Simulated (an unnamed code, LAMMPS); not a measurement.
# Gaps and forces of liquid HfO2 at 3173 K (129 atoms) up the ladder of functionals, part 2 of 4

Wanted: a ladder of functionals for liquid HfO2 at 3173 K (129 atoms) at one geometry.

unnamed code; Kohn-Sham DFT, PBE, PAW (set soft_2), plane waves.

The cell: 43 Hf and 86 O. The starting topology of bonds comes from the classical model. Sampling is at Γ alone, for a cell whose shortest periodic width is 12 Å. The levels lack spin–orbit coupling.

So far. Step 3 (Plane-wave single point): The r.m.s. force component of 1.4 eV/Å and the pressure of -9.4 GPa set the scale for the differences below.

## 4. Functional HSE06

HSE06 mixes in a quarter of exact exchange at short range, which counters self-interaction, at a higher cost.

This step: Kohn-Sham DFT, HSE06, PAW (set soft_2), plane waves (unnamed code).

Input file input.yaml:

```yaml
crystal:
  lattice:
    - [12.2605, 0.0, 0.0]
    - [0.0, 12.2605, 0.0]
    - [0.0, 0.0, 12.2605]
  atoms:
    [... the 129 atom lines of step 3 ...]
kpoints:
  mp_grid: { grid: [1, 1, 1] }
hamiltonian:
  xc: hse06
scf:
  occupations: { method: fermi_dirac, width: 0.273 }
output:
  forces: true
  stress: true
  populations: true
  dos:
    method: { smearing: { sigma: 0.08 } }
    de: 0.1
    projected: { site_lists: { Hf: [Hf], O: [O] } }
  eigenvalues: true
```

Launch:

```sh
$ dft run input.yaml --threads 6 --pin off --max-ram 102400MiB --backend cuda --events-out ev --progress --plain --runs-dir out
```

What it wrote:

```text
Warning: output.stress: scf.convergence.dr2_threshold = 1e-7 eV (the SCF's general default) is looser than the 1.6e-9 eV advised for a printed stress (1e-10 eV for each atom of the cell: 129, of which 16 are counted). What an SCF threshold leaves in a stress goes as its square root, and in the free energy as the threshold itself, and one threshold admits the most on a small cell: [...]
Warning: output.stress: scf.exx.energy_threshold = 1e-6 eV is looser than the 1.6e-7 eV advised for a stress under a hybrid functional (1e-8 eV for each atom of the cell: 129, of which 16 are counted). Every SCF of the exchange loop can meet its threshold on dr2 while the loop round them stops early: [...]
[...]
GPU FFT provider: cuFFT
GPU libraries: cuBLAS 13.8.2, cuFFT 12.4.0, cuSOLVER 12.3.4
Crystal: 129 atoms, lattice volume = 1842.997 Å³
Basis set: ecut = 420 eV, 36041 PW (Γ), exchange–correlation on 180×180×180 points (8 copies of the dense FFT grid, shifted against one another)
Bands: 1038, of which v1, the nominal top of the filled ones, is band 817 counted from 1 (816 counted from 0)
Symmetry: 1 space group operations
[...]
k-points: 1
[...]
GPU buffer pool allocated for 729000 grid points (all kernels)
[...]
SCF iter   1: F=—  HF=-724980.102429 eV  |F-HF|=—  |Δ(HF+E_count)|=         —  Δρ=5.12e-3  dr2=5.61e-1  ethr=1.77e-3  ⟨swp⟩=7.0  Hψ=4320  notcnv=0
[...]
SCF iter  16: F=—  HF=-724980.045305 eV  |F-HF|=—  |Δ(HF+E_count)|=   1.16e-9  Δρ=2.70e-7  dr2=1.41e-9  ethr=2.19e-11 (applied; sched 1.00e-12)  ⟨swp⟩=2.0  Hψ=1909  notcnv=0
SCF iter  17: F=-724980.045305 eV  HF=-724980.045305 eV  |F-HF|=4.66e-10  |Δ(HF+E_count)|=   1.86e-9  Δρ=1.29e-7  dr2=2.14e-10  ethr=2.19e-11 (applied; sched 1.00e-12)  ⟨swp⟩=2.0  Hψ=1909  notcnv=0
SCF 1 converged in 17 iterations: F = -724980.045305 eV  dr2 = 2.14e-10
[...]
GPU FFT provider: cuFFT
GPU libraries: cuBLAS 13.8.2, cuFFT 12.4.0, cuSOLVER 12.3.4
[...]
GPU buffer pool allocated for 729000 grid points (all kernels)
[...]
Exchange kernel: α = 0.2500, screened, ω = 0.2079 Å⁻¹, Wigner–Seitz truncation, v(0) = 985.8438 eV·Å³, q-mesh 1×1×1, nearest image of the exchange supercell L = 12.26 Å, pair-density grid 60×60×60, without the augmentation charges, whose exchange is taken in its separable form (sized by the pseudopotential files, [...]
Frozen-core exchange: fock
iter 1 solved again at ethr=2.85e-4 eV; its pass at ethr=1.00e-1 eV (dr2=4.66e0 eV) is discarded
SCF iter   1: F=—  HF=-724979.064958 eV  |F-HF|=—  |Δ(HF+E_count)|=         —  Δρ=1.31e-2  dr2=5.32e0  ethr=2.85e-4  ⟨swp⟩=5.0  Hψ=4928  notcnv=0
[...]
SCF iter   8: F=—  HF=-724976.621920 eV  |F-HF|=—  |Δ(HF+E_count)|=   5.34e-3  Δρ=2.34e-4  dr2=1.10e-3  ethr=3.18e-7  ⟨swp⟩=4.0  Hψ=2299  notcnv=0
SCF iter   9: F=-724976.621666 eV  HF=-724976.621703 eV  |F-HF|=3.68e-5  |Δ(HF+E_count)|=   2.17e-4  Δρ=1.12e-4  dr2=1.89e-4  ethr=6.20e-8  ⟨swp⟩=4.0  Hψ=2138  notcnv=0
SCF 2 stopped early in 9 iterations: F = -724976.621666 eV  dr2 = 1.89e-4
  Residual-converged pass: ⟨swp⟩=4.0  Hψ=3491  notcnv=0  max |occ|·‖R‖ = 2.9e-6 eV (tolerance 6.7e-6 eV)  dr2=1.88e-4  dr2_onsite=1.85e-5  max |Δocc| = 5.7e-10
[...]
hybrid outer 1: dexx = +8.524e-1 eV, tail = 2.23e-2 eV
GPU FFT provider: cuFFT
GPU libraries: cuBLAS 13.8.2, cuFFT 12.4.0, cuSOLVER 12.3.4
GPU buffer pool allocated for 729000 grid points (all kernels)
[...]
Frozen-core exchange: fock
SCF iter   1: F=—  HF=-724976.576688 eV  |F-HF|=—  |Δ(HF+E_count)|=         —  Δρ=2.26e-4  dr2=8.59e-4  ethr=6.82e-6  ⟨swp⟩=10.0  Hψ=2173  notcnv=0
[...]
SCF iter   6: F=—  HF=-724976.576686 eV  |F-HF|=—  |Δ(HF+E_count)|=   3.62e-7  Δρ=4.72e-6  dr2=5.64e-7  ethr=1.19e-10  ⟨swp⟩=6.0  Hψ=2156  notcnv=0  defer=7
SCF iter   7: F=-724976.576685 eV  HF=-724976.576685 eV  |F-HF|=2.99e-8  |Δ(HF+E_count)|=   1.06e-7  Δρ=1.64e-6  dr2=1.40e-7  ethr=2.83e-11  ⟨swp⟩=7.0  Hψ=2153  notcnv=0  defer=4
SCF 3 stopped early in 7 iterations: F = -724976.576685 eV  dr2 = 1.40e-7
[...]
hybrid outer 2: dexx = +1.066e-4 eV, tail = 2.98e-6 eV, Δε = 8.43e-3 eV (about 2.51e-4 eV left of the loop's levels), ΔF = 2.64e-2 eV/Å (tail 5.84e-3)
GPU FFT provider: cuFFT
GPU libraries: cuBLAS 13.8.2, cuFFT 12.4.0, cuSOLVER 12.3.4
GPU buffer pool allocated for 729000 grid points (all kernels)
[...]
Frozen-core exchange: fock
SCF iter   1: F=—  HF=-724976.576673 eV  |F-HF|=—  |Δ(HF+E_count)|=         —  Δρ=3.01e-6  dr2=1.51e-7  ethr=9.11e-10  ⟨swp⟩=20.0  Hψ=3803  notcnv=6  reapply=1
[...]
SCF iter   4: F=-724976.576673 eV  HF=-724976.576673 eV  |F-HF|=8.15e-10  |Δ(HF+E_count)|=  9.31e-10  Δρ=1.85e-7  dr2=5.05e-10  ethr=2.33e-11 (applied; sched 1.00e-12)  ⟨swp⟩=2.0  Hψ=1882  notcnv=0
SCF 4 converged in 4 iterations: F = -724976.576673 eV  dr2 = 5.05e-10
[...]
hybrid SCF converged: 3 outer / 20 inner (+17 warm-up), last move |dexx| = 4.04e-8 eV, tail = 5.68e-9 eV
Stability not checked: this state was not tested for a lower state beside it, because the functional holds exact exchange (a hybrid, or Hartree-Fock), whose exchange loop this test does not read (fock_operator; see scf.lower_state_search)
Free energy (F): -724976.576673 eV
Frozen-core exchange: fock
[...]
Internal energy: -724976.395120 eV  (E = F + TS)
E sigma→0 (E₀):  -724976.485896 eV
Entropy (-TS):   -0.181554 eV (-1.407 meV/atom)
Fermi energy:    12.102858 eV
[...]
Σ components = -724976.576673   (vs F -724976.576673, Δ=1.16e-10)
--- Forces (eV/Å), atoms counted from 1 ---
  atom   1  Hf    -0.50203843    -2.90029884    -1.92212683
  atom   2  Hf     0.49332772     0.14091119     0.78409562
  atom   3  Hf    -2.37950278     0.59010065     1.81828853
  atom   4  Hf    -0.17364173     4.46669240     0.06172290
[...]
atom 129  O     -0.65324579    -1.26825529     1.20901044
  max |Σ_I F_I| component: 9.21e-5 eV/Å
--- Stress (GPa, compression-positive) ---
      -16.290054      -0.771664      -0.526509
       -0.771664     -12.619550      -0.636064
       -0.526509      -0.636064     -13.203936
  P = ⅓ Tr σ = -14.0378 GPa (-140.378 kbar)
--- Band table (eV) ---
[...]
--- Löwdin populations: 129 sites ---
  site symbol       q [e]
     0     Hf     24.4508
     1     Hf     24.2986
     2     Hf     24.2766
[...]
128      O      6.7137
  spilling = 0.003288 (of n_electrons = 1634.000000)
```

It took 2.4 min on 1 × NVIDIA H100 80GB HBM3 with 6 threads of AMD EPYC 7R13 (Zen 3), shared host; peak memory 9.3 GiB; 11 min of CPU time.

That memory is the host's; the program planned up to 9.5 GiB on the GPU.

The program notes that the exchange threshold is loose for the stress and the SCF threshold is loose for the stress.

Forces differ from the reference by 199 meV/Å r.m.s., 14 % of their size; the pressure by -4.7 GPa and the gap by +0.97 eV. It took 2.4 min and 37 cycles; the reference's time can't be set against it, since the two runs asked for unlike analyses.

Read from the output:

```
free energy                                      : -724976.5767 eV
free energy per atom                             : -5619.9735 eV/atom
SCF cycles                                       : 37
pressure                                         : -14.04 GPa
r.m.s. force component                           : 1.508 eV/Å
longest force                                    : 6.267 eV/Å
Fermi energy                                     : 12.1 eV
gap (highest filled to lowest empty level) : 2.508 eV
spilling of the projection                       : 0.003288
```

Length of the force by element and coordination:

| element | coordination | atoms | mean length of the force (eV/Å) | spread | least | most |
| --- | --- | --- | --- | --- | --- | --- |
| Hf | all | 43 | 2.77 | 1.20 | 0.660 | 5.17 |
| Hf | 5 | 3 | 2.87 | 0.957 | 1.51 | 3.57 |
| Hf | 6 | 22 | 2.76 | 1.21 | 0.660 | 4.64 |
| Hf | 7 | 16 | 2.71 | 1.29 | 0.937 | 5.17 |
| Hf | 8 | 2 | 3.24 | 0.346 | 2.90 | 3.59 |
| O | all | 86 | 2.12 | 1.08 | 0.471 | 6.27 |
| O | 2 | 7 | 2.49 | 1.04 | 1.06 | 4.05 |
| O | 3 | 55 | 2.07 | 1.16 | 0.471 | 6.27 |
| O | 4 | 24 | 2.14 | 0.861 | 0.473 | 3.63 |

Löwdin charges by element and coordination (they lack the spilled electrons, 0.042 e an atom on average):

| element | coordination | atoms | mean charge (e) | spread | least | most |
| --- | --- | --- | --- | --- | --- | --- |
| Hf | all | 43 | 1.61 | 0.0743 | 1.41 | 1.74 |
| Hf | 5 | 3 | 1.63 | 0.0697 | 1.55 | 1.72 |
| Hf | 6 | 22 | 1.60 | 0.0879 | 1.41 | 1.74 |
| Hf | 7 | 16 | 1.64 | 0.0466 | 1.55 | 1.71 |
| Hf | 8 | 2 | 1.61 | 0.0279 | 1.58 | 1.63 |
| O | all | 86 | -0.745 | 0.0428 | -0.871 | -0.664 |
| O | 2 | 7 | -0.754 | 0.0448 | -0.811 | -0.664 |
| O | 3 | 55 | -0.74 | 0.0439 | -0.818 | -0.667 |
| O | 4 | 24 | -0.754 | 0.0374 | -0.871 | -0.678 |

Density of states as counts of states in windows of 1 eV (from the Fermi level), total and the larger projections:

| from (eV) | to (eV) | total | O p | Hf d | Hf f |
| --- | --- | --- | --- | --- | --- |
| -18 | -17 | 164.7 | 0.2 | 0.1 | 163.9 |
| -17 | -16 | 227.9 | 0.3 | 0.1 | 226.6 |
| -16 | -15 | 165.5 | 0.3 | 0.1 | 164.4 |
| -15 | -14 | 41.8 | 0.1 | 0.0 | 41.5 |
| -14 | -13 | 0.5 | 0.0 | 0.0 | 0.5 |
| -13 | -9 | 0.0 | 0.0 | 0.0 | 0.0 |
| -9 | -8 | 19.9 | 14.3 | 3.9 | 0.0 |
| -8 | -7 | 57.6 | 42.1 | 11.8 | 0.1 |
| -7 | -6 | 85.3 | 64.7 | 16.2 | 0.2 |
| -6 | -5 | 96.7 | 77.6 | 14.4 | 0.2 |
| -5 | -4 | 100.5 | 85.3 | 11.1 | 0.2 |
| -4 | -3 | 88.4 | 78.7 | 6.7 | 0.2 |
| -3 | -2 | 54.3 | 49.3 | 3.4 | 0.1 |
| -2 | -1 | 13.3 | 12.2 | 0.7 | 0.0 |
| -1 | 1 | 0.0 | 0.0 | 0.0 | 0.0 |
| 1 | 2 | 12.3 | 1.4 | 9.1 | 0.0 |
| 2 | 3 | 49.6 | 5.3 | 39.0 | 0.0 |
| 3 | 4 | 72.7 | 7.9 | 56.5 | 0.0 |
| 4 | 5 | 87.9 | 10.8 | 65.0 | 0.0 |

The curve was stored every 0.10 eV, coarse against its broadening of 0.08 eV, so these counts are rough.

Between -26 and -18 eV lie 174 more states.

The stored curve holds about 1290 of the 1634 electrons; the rest, give or take the few that broadening carries across the Fermi level, lie in deeper levels below its range.

The levels nearest the highest filled one (over half full), pooled over k-points and spins:

| level less the highest filled one (eV) | occupation |
| --- | --- |
| -0.630 | 2.00 |
| -0.582 | 2.00 |
| -0.527 | 2.00 |
| -0.296 | 1.99 |
| -0.272 | 1.99 |
| 0 | 1.98 |
| 2.51 | 0.021 |
| 2.72 | 0.009 |
| 2.95 | 0.004 |
| 3.04 | 0.003 |
| 3.10 | 0.002 |
| 3.21 | 0.002 |

## 5. Functional r2SCAN (500 eV)

The meta-GGA r2SCAN uses the kinetic energy density as well as the density and its gradient. Besides, the cutoff goes from 420 to 500 eV.

This step: Kohn-Sham DFT, r2SCAN, PAW (set soft_2), plane waves (unnamed code).

Edit input.yaml of step 4 so:

```diff
@@ -10,3 +10,3 @@
 hamiltonian:
-  xc: hse06
+  xc: r2scan
 scf:
```

What it wrote:

```text
[...]
GPU FFT provider: cuFFT
GPU libraries: cuBLAS 13.8.2, cuFFT 12.4.0, cuSOLVER 12.3.4
Crystal: 129 atoms, lattice volume = 1842.997 Å³
Basis set: ecut = 500 eV, 46753 PW (Γ), exchange–correlation on 360×360×360 points (64 copies of the dense FFT grid, shifted against one another)
Bands: 1038, of which v1, the nominal top of the filled ones, is band 817 counted from 1 (816 counted from 0)
Symmetry: 1 space group operations
[...]
k-points: 1
[...]
GPU buffer pool allocated for 729000 grid points (all kernels)
[...]
SCF iter   1: F=—  HF=-725602.111140 eV  |F-HF|=—  |Δ(HF+E_count)|=         —  Δρ=1.24e-2  dr2=3.41e0  dr2_τ=8.36e0  ethr=1.77e-3  ⟨swp⟩=5.0  Hψ=3196  notcnv=0
[...]
SCF iter  11: F=—  HF=-725603.185444 eV  |F-HF|=—  |Δ(HF+E_count)|=   7.71e-8  Δρ=3.94e-6  dr2=2.91e-7  dr2_τ=3.98e-8  ethr=5.38e-11  ⟨swp⟩=3.0  Hψ=1853  notcnv=0
SCF iter  12: F=-725603.185444 eV  HF=-725603.185444 eV  |F-HF|=1.09e-8  |Δ(HF+E_count)|=   3.38e-9  Δρ=1.31e-6  dr2=3.90e-8  dr2_τ=3.28e-9  ethr=6.12e-12  ⟨swp⟩=7.0  Hψ=3411  notcnv=0
SCF 1 converged in 12 iterations: F = -725603.185444 eV  dr2 = 3.90e-8
[...]
SCF converged after 12 iterations
Free energy (F): -725603.185444 eV
[...]
Internal energy: -725602.505244 eV  (E = F + TS)
E sigma→0 (E₀):  -725602.845344 eV
Entropy (-TS):   -0.680200 eV (-5.273 meV/atom)
Fermi energy:    12.217520 eV
[...]
Σ components = -725603.185444   (vs F -725603.185444, Δ=0.00e0)
--- Forces (eV/Å), atoms counted from 1 ---
  atom   1  Hf    -0.51273408    -2.77055678    -1.81216255
  atom   2  Hf     0.50959294     0.14464414     0.72830868
  atom   3  Hf    -2.38230899     0.66029745     1.72840291
  atom   4  Hf    -0.25043941     4.41410325     0.03715462
[...]
atom 129  O     -0.74242703    -1.21634916     1.28876227
  max |Σ_I F_I| component: 1.79e-4 eV/Å
--- Stress (GPa, compression-positive) ---
      -16.262830      -0.765846      -0.545672
       -0.765847     -12.657978      -0.642573
       -0.545672      -0.642573     -13.208974
  P = ⅓ Tr σ = -14.0433 GPa (-140.433 kbar)
--- Band table (eV) ---
[...]
--- Löwdin populations: 129 sites ---
  site symbol       q [e]
     0     Hf     24.5079
     1     Hf     24.3640
     2     Hf     24.3510
[...]
128      O      6.6917
  spilling = 0.003054 (of n_electrons = 1634.000000)
```

The job ended after 7.1 s (1 × NVIDIA H100 80GB HBM3 with 6 threads; peak memory 1.5 GiB; 11 s of CPU time).

That memory is the host's; the program planned up to 7.9 GiB on the GPU.

Forces differ from the reference by 116 meV/Å r.m.s., 8.3 % of their size; the pressure by -4.7 GPa and the gap by +0.22 eV.

## 6. Functional LDA

LDA has no gradient correction and tends to overbind.

This step: Kohn-Sham DFT, LDA, PAW (set soft_2), plane waves (unnamed code).

Edit input.yaml of step 5 so:

```diff
@@ -10,3 +10,3 @@
 hamiltonian:
-  xc: r2scan
+  xc: lda
 scf:
```

What it wrote:

```text
[...]
GPU FFT provider: cuFFT
GPU libraries: cuBLAS 13.8.2, cuFFT 12.4.0, cuSOLVER 12.3.4
Crystal: 129 atoms, lattice volume = 1842.997 Å³
Basis set: ecut = 420 eV, 36041 PW (Γ)
Bands: 1038, of which v1, the nominal top of the filled ones, is band 817 counted from 1 (816 counted from 0)
Symmetry: 1 space group operations
[...]
k-points: 1
[...]
GPU buffer pool allocated for 729000 grid points (all kernels)
[...]
SCF iter   1: F=—  HF=-713416.914562 eV  |F-HF|=—  |Δ(HF+E_count)|=         —  Δρ=2.03e-2  dr2=8.28e0  ethr=1.77e-3  ⟨swp⟩=5.0  Hψ=3138  notcnv=0
[...]
SCF iter  12: F=—  HF=-713415.267923 eV  |F-HF|=—  |Δ(HF+E_count)|=   8.28e-8  Δρ=6.11e-6  dr2=6.72e-7  ethr=6.61e-11  ⟨swp⟩=2.0  Hψ=1677  notcnv=0
SCF iter  13: F=-713415.267923 eV  HF=-713415.267923 eV  |F-HF|=2.50e-8  |Δ(HF+E_count)|=   9.97e-8  Δρ=1.68e-6  dr2=6.19e-8  ethr=6.12e-12  ⟨swp⟩=5.0  Hψ=3656  notcnv=0
SCF 1 converged in 13 iterations: F = -713415.267923 eV  dr2 = 6.19e-8
[...]
SCF converged after 13 iterations
Free energy (F): -713415.267923 eV
[...]
Internal energy: -713414.105277 eV  (E = F + TS)
E sigma→0 (E₀):  -713414.686600 eV
Entropy (-TS):   -1.162646 eV (-9.013 meV/atom)
Fermi energy:    11.854294 eV
[...]
Σ components = -713415.267923   (vs F -713415.267923, Δ=0.00e0)
--- Forces (eV/Å), atoms counted from 1 ---
  atom   1  Hf    -0.48797582    -2.51827849    -1.57923549
  atom   2  Hf     0.43298006     0.12078383     0.66149173
  atom   3  Hf    -2.30629587     0.70000843     1.40597591
  atom   4  Hf    -0.14417848     3.94168656    -0.00054965
[...]
atom 129  O     -0.65554792    -1.12346602     1.11982433
  max |Σ_I F_I| component: 1.22e-4 eV/Å
--- Stress (GPa, compression-positive) ---
      -21.226420      -0.786220      -0.423430
       -0.786220     -17.697979      -0.614333
       -0.423430      -0.614333     -18.117120
  P = ⅓ Tr σ = -19.0138 GPa (-190.138 kbar)
--- Band table (eV) ---
[...]
--- Löwdin populations: 129 sites ---
  site symbol       q [e]
     0     Hf     24.6526
     1     Hf     24.5271
     2     Hf     24.5108
[...]
128      O      6.6159
  spilling = 0.002993 (of n_electrons = 1634.000000)
```

It took 5.2 s on 1 × NVIDIA H100 80GB HBM3 with 6 threads; peak memory 1.5 GiB; 8.7 s of CPU time.

That memory is the host's; the program planned up to 6.8 GiB on the GPU.

Forces differ from the reference by 192 meV/Å r.m.s., 14 % of their size; the pressure by -9.7 GPa and the gap by -0.061 eV.

(Continued in part 3 of 4.)

[Logs are printed without paths, hosts, clocks, repeated set-up lines and the standing remarks that a program may print on its own settings, such as how far it seeks lower states.]

[Hosts, paths, dates, database ids (printed as entryN), source tags and the programs' standing remarks are cut or masked in the printed files.]
